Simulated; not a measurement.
**I(V) of Pd(100) + 4 layers Ir(100) / 5.0 Å vacuum / Pd(100)**

How does Pd(100) + 4 layers Ir(100) / 5.0 Å vacuum / Pd(100) conduct as the bias rises, and where does the voltage fall?

Program: an electronic-structure code. Level of theory: plane-wave DFT, PBE, PAW files; density and current solved under bias between two reservoirs (Landauer), atoms on ideal sites; PAW set soft_1. Results are calculated unless marked as measured.

## (1) Starting point

The cell holds 30 atoms: 26 Pd and 4 Ir. Its edges and angles: a = 2.751 Å, b = 2.751 Å, c = 73.196 Å, α = 90.0°, β = 90.0°, γ = 90.0°. It derives from Pd and Ir. Regions: left lead, 17 atoms (13 Pd and 4 Ir); right lead, 13 atoms (13 Pd). Vacuum lies along c.

## (2) Under bias

The density is solved on a 7×7 mesh with one point along the slab's normal, since vacuum closes the cell; the transmission takes a finer 16×16 mesh, because tunnelling weighs small parts of the zone. The current is taken at 300 K, and the energy step of 0.036 eV resolves that Fermi function; the density is filled with the wider smearing of 0.1 eV, which the coarser mesh needs. The outer part of each lead acts as a reservoir. Both signs of the bias are run because the two electrodes differ.

input.yaml

```yaml
crystal:
  lattice:
    - [2.7505039575, 0.0, 0.0]
    - [0.0, 2.7505039575, 0.0]
    - [0.0, 0.0, 73.1960136055]
  atoms:
    - { symbol: Pd, position: [0.0, 0.0, 0.0956336234] }
    - { symbol: Pd, position: [0.5, 0.5, 0.1222047426] }
    - { symbol: Pd, position: [0.0, 0.0, 0.1487758617] }
    - { symbol: Pd, position: [0.5, 0.5, 0.1753469809] }
    - { symbol: Pd, position: [0.0, 0.0, 0.2019181001] }
    - { symbol: Pd, position: [0.5, 0.5, 0.2284892192] }
    - { symbol: Pd, position: [0.0, 0.0, 0.2550603384] }
    - { symbol: Pd, position: [0.5, 0.5, 0.2816314576] }
    - { symbol: Pd, position: [0.0, 0.0, 0.3082025767] }
    - { symbol: Pd, position: [0.5, 0.5, 0.3347736959] }
    - { symbol: Pd, position: [0.0, 0.0, 0.3613448151] }
    - { symbol: Pd, position: [0.5, 0.5, 0.3879159342] }
    - { symbol: Pd, position: [0.0, 0.0, 0.4144870534] }
    - { symbol: Ir, position: [0.5, 0.5, 0.4405484134] }
    - { symbol: Ir, position: [0.0, 0.0, 0.4661000141] }
    - { symbol: Ir, position: [0.5, 0.5, 0.4916516148] }
    - { symbol: Ir, position: [0.0, 0.0, 0.5172032156] }
    - { symbol: Pd, position: [0.0, 0.0, 0.5855129466] }
    - { symbol: Pd, position: [0.5, 0.5, 0.6120840658] }
    - { symbol: Pd, position: [0.0, 0.0, 0.6386551849] }
    - { symbol: Pd, position: [0.5, 0.5, 0.6652263041] }
    - { symbol: Pd, position: [0.0, 0.0, 0.6917974233] }
    - { symbol: Pd, position: [0.5, 0.5, 0.7183685424] }
    - { symbol: Pd, position: [0.0, 0.0, 0.7449396616] }
    - { symbol: Pd, position: [0.5, 0.5, 0.7715107808] }
    - { symbol: Pd, position: [0.0, 0.0, 0.7980818999] }
    - { symbol: Pd, position: [0.5, 0.5, 0.8246530191] }
    - { symbol: Pd, position: [0.0, 0.0, 0.8512241383] }
    - { symbol: Pd, position: [0.5, 0.5, 0.8777952574] }
    - { symbol: Pd, position: [0.0, 0.0, 0.9043663766] }
kpoints:
  mp_grid: { grid: [7, 7, 1] }
hamiltonian:
  xc: pbe
  pseudopotentials: { kind: paw, paw: { folder: soft_1 } }
scf:
  occupations: { method: fermi_dirac, width: 0.1 }
  max_iter: 80
output:
  current_voltage:
    leads: [[5, 7], [22, 24]]
    bias: [0.5, -0.5, 1.0, -1.0]
    kmesh: [16, 16]
    de: 0.036
    electrode_ends: [16, 17]
  write_potential: true
  write_density: true
  volumetric_format: npy
  elf: true
```

On the command line:

```
> dft run input.yaml --threads 4 --pin off --max-ram 15360MiB --backend cpu --events-out ev --progress --plain --runs-dir out
```

Numbers of over 12 decimals in the logs are rounded to 6 here.

The program printed:

```text
Engine: dft, x86_64-unknown-linux-gnu
Pseudopotentials: kind: paw
Pseudopotential: Pd, paw, valence charge 18, recommended cutoff 420 eV (normal), soft_1/Pd.paw
Pseudopotential: Ir, paw, valence charge 17, recommended cutoff 420 eV (normal), soft_1/Ir.paw
Functional definition: PBE
  parameter kappa = 0.804
  parameter beta = 0.066725
  exchange = pbe_x(kappa = kappa, mu = beta*pi^2/3)
  correlation = pbe_c(beta = beta)
Crystal: 30 atoms, lattice volume = 553.748 Å³
Basis set: ecut = 420 eV, 11049 PW (Γ)
Bands: 322, of which v1, the nominal top of the filled ones, is band 268 counted from 1 (267 counted from 0)
Symmetry: 8 space group operations
Space group: P4mm (ITA 99), of the structure as read, at distance tolerance 8.2e-5 Å
k-points: 10 of 49
Non-local potential: Pd, projectors of the file, l = 0: 2, l = 1: 2, l = 2: 2, l = 3: 1
Non-local potential: Ir, projectors of the file, l = 0: 3, l = 1: 2, l = 2: 2, l = 3: 1
PAW form: soft (Blöchl's): semilocal exchange-correlation on the pseudo side does not see the compensation charge
PAW one-centre angular grid: Pd, 590 points (default); XC on 64 Gauss nodes
PAW one-centre angular grid: Ir, 590 points (default); XC on 64 Gauss nodes
Initial wavefunctions: pseudopotential atomic-orbital guess
Functional: x = pbe(κ = 0.804, μ = 0.219515), c = pbe(β = 0.066725)
SCF iter   1: F=—  HF=-229091.066096 eV  |F-HF|=—  |Δ(HF+E_count)|=         —  Δρ=1.84e-1  dr2=6.91e3  ethr=3.10e-3  ⟨swp⟩=6.0  Hψ=11935  notcnv=0  defer=63
preconditioner: auto → LDOS  [metal: Δε(μ)=0.002 eV  Ē_g=7.548 eV  σ=0.100 eV  W_gap=0.00  n_scr=202 (ndim 8)  ℏωp=27.1 eV  f_vac=0.190  D(μ)=52.72/eV (n_scr^D=664)  β→1.0]
SCF iter   2: F=—  HF=-229127.796656 eV  |F-HF|=—  |Δ(HF+E_count)|=    3.67e1  Δρ=2.64e-1  dr2=1.58e4  ethr=3.10e-3  ⟨swp⟩=3.5  Hψ=8458  notcnv=0  defer=229  recentre
SCF iter   3: F=—  HF=-229043.943031 eV  |F-HF|=—  |Δ(HF+E_count)|=    8.39e1  Δρ=6.83e-2  dr2=1.14e3  ethr=3.10e-3  ⟨swp⟩=3.0  Hψ=7681  notcnv=0  defer=316
SCF iter   4: F=—  HF=-229040.320830 eV  |F-HF|=—  |Δ(HF+E_count)|=    3.62e0  Δρ=1.64e-2  dr2=2.96e1  ethr=3.10e-3  ⟨swp⟩=2.4  Hψ=3838  notcnv=0  defer=276
SCF iter   5: F=—  HF=-229040.185504 eV  |F-HF|=—  |Δ(HF+E_count)|=   1.35e-1  Δρ=7.88e-3  dr2=3.63e0  ethr=3.10e-3  ⟨swp⟩=2.0  Hψ=3838  notcnv=0  defer=277
SCF iter   6: F=—  HF=-229040.121650 eV  |F-HF|=—  |Δ(HF+E_count)|=   6.39e-2  Δρ=3.29e-3  dr2=1.05e0  ethr=6.76e-4  ⟨swp⟩=2.1  Hψ=3947  notcnv=0  defer=277
SCF iter   7: F=—  HF=-229040.114123 eV  |F-HF|=—  |Δ(HF+E_count)|=   7.53e-3  Δρ=1.40e-3  dr2=5.04e-2  ethr=1.96e-4  ⟨swp⟩=1.9  Hψ=3580  notcnv=0  defer=277
SCF iter   8: F=—  HF=-229040.111540 eV  |F-HF|=—  |Δ(HF+E_count)|=   2.58e-3  Δρ=6.91e-4  dr2=2.92e-2  ethr=9.41e-6  ⟨swp⟩=1.9  Hψ=4033  notcnv=0  defer=277
SCF iter   9: F=—  HF=-229040.111298 eV  |F-HF|=—  |Δ(HF+E_count)|=   2.42e-4  Δρ=3.24e-4  dr2=2.65e-2  ethr=5.44e-6  ⟨swp⟩=1.4  Hψ=3107  notcnv=0  defer=277
SCF iter  10: F=—  HF=-229040.111262 eV  |F-HF|=—  |Δ(HF+E_count)|=   3.58e-5  Δρ=2.20e-4  dr2=7.17e-3  ethr=4.95e-6  ⟨swp⟩=1.0  Hψ=3095  notcnv=0  defer=277
SCF iter  11: F=—  HF=-229040.111229 eV  |F-HF|=—  |Δ(HF+E_count)|=   3.33e-5  Δρ=7.42e-5  dr2=5.70e-4  ethr=1.34e-6  ⟨swp⟩=1.4  Hψ=3091  notcnv=0  defer=277
SCF iter  12: F=—  HF=-229040.111233 eV  |F-HF|=—  |Δ(HF+E_count)|=   4.42e-6  Δρ=2.11e-5  dr2=1.01e-5  ethr=1.06e-7  ⟨swp⟩=2.0  Hψ=4084  notcnv=0  defer=277
SCF iter  13: F=—  HF=-229040.110099 eV  |F-HF|=—  |Δ(HF+E_count)|=   1.13e-3  Δρ=1.00e-5  dr2=1.35e-6  ethr=1.89e-9  ⟨swp⟩=2.1  Hψ=4775  notcnv=0  defer=277
SCF iter  14: F=—  HF=-229040.110099 eV  |F-HF|=—  |Δ(HF+E_count)|=   5.51e-8  Δρ=6.77e-6  dr2=6.00e-7  ethr=2.51e-10  ⟨swp⟩=2.4  Hψ=5549  notcnv=0  defer=277
SCF iter  15: F=—  HF=-229040.110099 eV  |F-HF|=—  |Δ(HF+E_count)|=   5.64e-8  Δρ=3.43e-6  dr2=1.61e-7  ethr=1.12e-10  ⟨swp⟩=2.0  Hψ=4279  notcnv=0  defer=277
SCF iter  16: F=-229040.110099 eV  HF=-229040.110099 eV  |F-HF|=3.70e-8  |Δ(HF+E_count)|=   5.24e-9  Δρ=1.63e-6  dr2=3.87e-8  ethr=1.87e-11  ⟨swp⟩=13.4  Hψ=12324  notcnv=0
SCF 1 converged in 16 iterations: F = -229040.110099 eV  dr2 = 3.87e-8
[...]
bias +0 V, iteration  1: dr2 5.02e-1 eV, mean Fermi level 15.2126 eV
bias +0 V, iteration  2: dr2 2.10e-2 eV, mean Fermi level 15.2096 eV
bias +0 V, iteration  3: dr2 6.39e-3 eV, mean Fermi level 15.2140 eV
bias +0 V, iteration  4: dr2 9.35e-4 eV, mean Fermi level 15.2112 eV
bias +0 V, iteration  5: dr2 1.79e-4 eV, mean Fermi level 15.2124 eV
bias +0 V, iteration  6: dr2 2.64e-5 eV, mean Fermi level 15.2125 eV
bias +0 V, iteration  7: dr2 4.50e-6 eV, mean Fermi level 15.2123 eV
bias +0 V, iteration  8: dr2 7.80e-7 eV, mean Fermi level 15.2123 eV
bias +0 V, iteration  9: dr2 1.09e-7 eV, mean Fermi level 15.2123 eV
bias +0 V, iteration 10: dr2 2.49e-8 eV, mean Fermi level 15.2123 eV
bias +0.5 V, iteration  1: dr2 3.73e3 eV, mean Fermi level 15.2546 eV
bias +0.5 V, iteration  2: dr2 7.84e2 eV, mean Fermi level 15.1946 eV
bias +0.5 V, iteration  3: dr2 1.99e0 eV, mean Fermi level 15.1904 eV
bias +0.5 V, iteration  4: dr2 1.93e-1 eV, mean Fermi level 15.1882 eV
[...]
bias -1 V, iteration 16: dr2 1.46e-6 eV, mean Fermi level 15.2641 eV
bias -1 V, iteration 17: dr2 1.57e-6 eV, mean Fermi level 15.2641 eV
bias -1 V, iteration 18: dr2 3.09e-7 eV, mean Fermi level 15.2641 eV
bias -1 V, iteration 19: dr2 2.03e-7 eV, mean Fermi level 15.2641 eV
bias -1 V, iteration 20: dr2 9.67e-8 eV, mean Fermi level 15.2641 eV
transmission: 257 of 2565 steps passed
transmission: 513 of 2565 steps passed
[...]
transmission: 2565 of 2565 steps passed
WARN: The output density's exchange-correlation potential varies sharply where the density is thin. Do not read a vacuum level from v_tot or v_xc, or from such a field of the output density. On a cell that repeats whose density bears no net charge and no dipole along the vacuum's axis use v_es (v_loc + v_h of the components); under efield.dipole_correction with no amplitude use v_es + v_field, which holds any externa [...]
SCF converged after 16 iterations
Free energy (F): -229040.110099 eV
Harris-Foulkes:  -229040.110099 eV  (|F-HF|=3.70e-8)
Internal energy: -229038.326362 eV  (E = F + TS)
E sigma→0 (E₀):  -229039.218231 eV
Entropy (-TS):   -1.783737 eV (-59.458 meV/atom)
Fermi energy:    15.208116 eV
--- Per-component energies (eV) ---
  E_band       = -6728.346166
  E_kinetic    = 13828.137058
  E_local      = -983224.649835  (includes V_loc(G=0)·N_el)
  E_nonlocal   = 10399.357992
  E_hartree    = 485032.592030
  E_xc         = -4521.649898
  E_vxc        = -5580.221947  (∫ρ·V_xc dr)
  E_paw        = -136144.106811  (= ΣΔE_a)
  E_vpaw       = -12216.244894  (= ΣTr[D̂ρ^β])
  E_aug_tail   = 0.007668  (compensation charges beyond the density's cutoff)
  E_ewald      = 385591.985433
  E_smearing   = -1.783737  (= −TS)
  E_closure    = -0.000000  (closes the sum)
  Σ components = -229040.110099   (vs F -229040.110099, Δ=0.00e0)
--- Band table (eV; the first three rows and the last of 10) ---
  k-point 0: bands = [... 264 lower, 14.8656, 14.9206, 14.9487, 14.9487, 14.9831, 15.0188, 15.0719, 15.0894, ... 50 higher]
  k-point 1: bands = [... 264 lower, 14.6414, 14.6472, 14.7001, 14.7677, 14.8056, 14.8815, 14.8894, 14.9189, ... 50 higher]
  k-point 2: bands = [... 264 lower, 14.7890, 14.7977, 14.9261, 14.9422, 14.9499, 14.9572, 14.9941, 15.0308, ... 50 higher]
  k-point 9: bands = [... 264 lower, 15.5606, 15.6794, 15.7916, 16.0493, 16.2779, 16.7575, 16.9764, 17.6496, ... 50 higher]
--- Current–voltage curve ---
  leads      : [5, 7] from 7.00 to 30.34 and [22, 24] from 42.86 to 66.20 Å, reservoirs outside 21.85 and 51.34
  electrodes : end at 37.86 and 42.86 Å
  density    : 357 bands, filled at a thermal energy of 1.000e-1 eV; current at 300 K
  bias (V)   current (A)   every other point   every other energy   edges, levels   drop (V)   electrons moved   misfit (meV)   iterations
        +0      0.0000e0            0.0000e0             0.0000e0        0.0000e0     +0.000            0.00e0           54.5   10
      +0.5     2.6560e-6           3.1936e-6            2.6332e-6       1.7918e-7     +0.491           7.98e-3           55.1   16
      -0.5    -1.7784e-6          -2.4703e-6           -1.7822e-6       1.1036e-8     -0.492          -8.58e-3           55.5   11
        +1     6.0838e-6           6.7025e-6            6.0726e-6       5.2258e-8     +0.978           1.57e-2           57.1   17
        -1    -4.1705e-6          -4.6986e-6           -4.2138e-6       1.2202e-7     -0.981          -1.70e-2           56.1   20
  At 0 V the conductance is 3.8559e-6 S, 5.0969e13 S/m².
```

It took 24 min on 4 threads of Intel Xeon Platinum 8488C (Sapphire Rapids), shared host; peak memory 5.1 GiB; 77 min of CPU time.

In the SCF lines HF is the Harris–Foulkes energy and dr2 the Hartree energy of the density residual, in eV; the loop may stop once dr2 is under the threshold and the program's other checks hold. Hψ counts applications of the Hamiltonian.

This step gave:

```
free energy                               : -229040.1101 eV
energy at zero smearing                   : -229039.2182 eV
Fermi energy                              : 15.21 eV
conductance at 0 V                        : 5.10e13 S/m²
conductance at 0 V per cell               : 0.04977 G₀
current at 0.5 V                          : 2.66e-6 A
voltage drop at 0.5 V                     : 0.4907 V
current at -0.5 V                         : -1.78e-6 A
voltage drop at -0.5 V                    : -0.4917 V
current at 1 V                            : 6.08e-6 A
voltage drop at 1 V                       : 0.9783 V
current at -1 V                           : -4.17e-6 A
voltage drop at -1 V                      : -0.9811 V
cell area                                 : 7.565 Å²
I/V at the lowest positive bias, per cell : 0.06856 G₀
```

Cell area 7.565 Å². Table of current through one cell, I by bias:

```
bias (V)  current through one cell, I (μA)
  -1.000                             -4.17
  -0.500                             -1.78
   0.000                                 0
   0.500                              2.66
   1.000                              6.08
```

Curves for up to five of the biases; the window between the two Fermi levels is ±V/2. The transmission per spin, zone mean by energy, zero at the mean Fermi level; read off at these points:

```csv
energy (eV),0 V,0.5 V,-0.5 V,1 V,-1 V
-0.792,-,-,-,0.0505,0.0462
-0.684,-,-,-,0.0638,0.0615
-0.576,-,-,-,0.0748,0.0896
-0.468,-,0.0824,0.0930,0.0862,0.0438
-0.324,-,0.0917,0.0957,0.105,0.0363
-0.216,0.0823,0.0825,0.0496,0.0847,0.0404
-0.108,0.0650,0.0682,0.0417,0.0853,0.0467
-0.072,0.0721,0.0665,0.0409,0.0754,0.0473
0.000,0.0462,0.0717,0.0356,0.0747,0.0698
0.108,0.0338,0.0602,0.0383,0.0734,0.0762
0.216,0.0325,0.0540,0.0622,0.0670,0.0763
0.324,-,0.0358,0.0728,0.0676,0.0573
0.468,-,0.0343,0.0579,0.0463,0.0550
0.576,-,-,-,0.0362,0.0495
0.684,-,-,-,0.0368,0.0652
0.792,-,-,-,0.0412,0.0556
```

Open channels of the leads at 0 V, zone mean against energy, zero at the Fermi level:

```
energy (eV)  channels left  channels right
     -0.288           2.38            2.38
     -0.252           2.34            2.34
     -0.216           2.25            2.25
     -0.180           2.31            2.30
     -0.144           2.23            2.23
     -0.108           2.06            2.06
     -0.072           1.91            1.91
     -0.036           1.60            1.60
      0.000           1.38            1.38
      0.036           1.22            1.22
      0.072           1.02            1.00
      0.108           1.00            1.00
      0.144          0.973           0.973
      0.180           1.02            1.02
      0.216          0.863           0.863
      0.252          0.707           0.738
      0.288          0.676           0.676
```

Table of Hartree potential energy less that at 0 V, planar mean by z:

```
z (Å)  0.5 V (eV)  -0.5 V (eV)  1 V (eV)  -1 V (eV)
    0     -0.0251       0.0268   -0.0467     0.0552
    5       0.199       -0.197     0.400     -0.393
   10       0.225       -0.224     0.451     -0.448
   15       0.224       -0.223     0.448     -0.445
   20       0.220       -0.221     0.437     -0.441
   25       0.221       -0.221     0.441     -0.441
   30       0.221       -0.220     0.439     -0.438
   35       0.206       -0.214     0.412     -0.430
   40      0.0580      -0.0671     0.105     -0.135
   45      -0.270        0.269    -0.541      0.537
   50      -0.269        0.270    -0.536      0.538
   55      -0.270        0.272    -0.540      0.544
   60      -0.273        0.275    -0.545      0.550
   65      -0.274        0.275    -0.547      0.551
   70      -0.171        0.172    -0.338      0.347
```

Valence density in the ca plane at fractional y = 0.000, with atoms of Pd and Ir within 0.2 Å of it. It is the smooth field of the valence electrons, not physical close to the nuclei.

Ten even steps from '0' (0 e/Å³) to '9' (16 e/Å³), each cell a mean:
```
00014541000001355200000000015861000000268410
00001220000000122100000000002320000000023100
00000000000000000000000000000000000000000000
00000000000000000000000000000000000000000000
00000000000000000000000000000000000000000000
00001110000000011000000000001110000000011000
00013431000000244100000000003641000000146300
00014652000001465200000000016972000000289510
```
Columns run along c (16.0 Å, from fractional 0.44 to 0.66 of the cell), rows up along a (2.8 Å). Atoms in or near the plane, at fractional coordinates: Ir at (0.47, 0.00), Ir at (0.52, 0.00), Pd at (0.59, 0.00), Pd at (0.64, 0.00).

ELF in the ca plane at fractional y = 0.000, with atoms of Pd and Ir within 0.2 Å of it. It is the smooth field of the valence electrons, not physical close to the nuclei.

Values, 5 rows by 16 columns, each cell a mean:
```
0.23 0.48 0.49 0.23 0.27 0.53 0.45 0.16 0.02 0.20 0.36 0.34 0.17 0.24 0.35 0.32
0.30 0.31 0.32 0.30 0.29 0.34 0.32 0.14 0.02 0.13 0.30 0.23 0.19 0.21 0.30 0.22
0.32 0.30 0.30 0.32 0.30 0.30 0.35 0.14 0.02 0.12 0.21 0.20 0.20 0.21 0.21 0.21
0.28 0.36 0.37 0.28 0.28 0.42 0.35 0.14 0.02 0.15 0.36 0.28 0.18 0.21 0.37 0.25
0.21 0.51 0.51 0.21 0.28 0.52 0.49 0.16 0.03 0.22 0.32 0.35 0.16 0.26 0.31 0.33
```
Columns run along c (16.0 Å, from fractional 0.44 to 0.66 of the cell), rows up along a (2.8 Å). Atoms in or near the plane, at fractional coordinates: Ir at (0.47, 0.00), Ir at (0.52, 0.00), Pd at (0.59, 0.00), Pd at (0.64, 0.00).

Electrostatic potential energy in the ca plane at fractional y = 0.000, with atoms of Pd and Ir within 0.2 Å of it. With pseudopotentials it is smooth inside the atoms' cores, unlike the true potential.

Values in eV, 5 rows by 16 columns, each cell a mean:
```
 15 -31 -34  15  11 -44 -16  19  20  14 -35  -8  18  10 -39  -3
 15   3   2  15  14  -2   9  20  20  18   3  11  17  16   2  13
 14  13  12  14  15  12  16  20  20  19  14  16  16  17  14  16
 15  -9 -11  15  14 -18   1  19  20  17 -10   5  17  14 -12   8
 15 -38 -40  15  10 -51 -22  19  20  12 -44 -14  18   8 -48  -7
```
Columns run along c (16.0 Å, from fractional 0.44 to 0.66 of the cell; values clipped at the 3rd and 97th percentile), rows up along a (2.8 Å). Atoms in or near the plane, at fractional coordinates: Ir at (0.47, 0.00), Ir at (0.52, 0.00), Pd at (0.59, 0.00), Pd at (0.64, 0.00).

The biased cycles converged, and the potential of a lead differs from one period to the next by at most 57 meV, more than the few hundredths of an eV wanted.

By hand: at 1 V the transmission averages 0.0783 per spin between −V/2 and V/2, so I ≈ G0 T V = 7.748×10⁻⁵ S × 0.0783 × 1 V = 6.1e-6 A, against 6.1e-6 A from the program's sum.

## (3) Slope of the curve

This step: plane-wave DFT, PBE, PAW files; density and current solved under bias between two reservoirs (Landauer), differences of the sweep; PAW set soft_1.

Table of dI/dV by differences by bias:

| bias (V) | dI/dV by differences (G0 a cell) |
| --- | --- |
| -0.750 | 0.0617 |
| -0.250 | 0.0459 |
| 0.250 | 0.0686 |
| 0.750 | 0.0885 |

Rectification, by row:

| \|V\| (V) | I(+V) / \|I(-V)\| |
| --- | --- |
| 0.5 | 1.494 |
| 1 | 1.459 |

## (4) Summary of results

* conductance at 0 V: 5.1e13 S/m²
* current density at -1 V: -5.51e13 A/m²
* current density at -0.5 V: -2.35e13 A/m²
* current density at 0.5 V: 3.51e13 A/m²
* current density at 1 V: 8.04e13 A/m²
* voltage drop at 1 V: 0.978 V

**Reading.** The junction passes 8.0e13 A/m² at 1 V and has a conductance of 5.1e13 S/m² at 0 V. With 0.050 G0 per surface cell the junction is in the tunnelling regime. 97.8 % of the bias falls between the cuts in the two leads at 1 V, the rest at the reservoirs. From 0.5 to 1 V in size, I/V changes by a factor of 1.1 on the positive branch (near linear) and 1.2 on the negative one (superlinear). The conductance at 0 V is 0.73 times I/V at 0.5 V: the 0 V transmission averaged over ±0.25 eV is 0.054; the step from there to 0.069 is the change of the transmission under bias. The leads' potential fails to repeat by up to 57 meV, more than the few hundredths of an eV wanted. On every other k-point the current differs by up to 39 % (at -0.5 V), so the mesh isn't converged. Spin-orbit coupling is left out, which matters for Ir. Ir(100) is stretched by 1.3 % in plane to fit Pd(100), at its own atomic volume.

[Logs are printed without paths, hosts, clocks, repeated set-up lines and the standing remarks that a program may print on its own settings, such as how far it seeks lower states.]

[Hosts, paths, dates, database ids (printed as entryN), source tags and the programs' standing remarks are cut or masked in the printed files.]
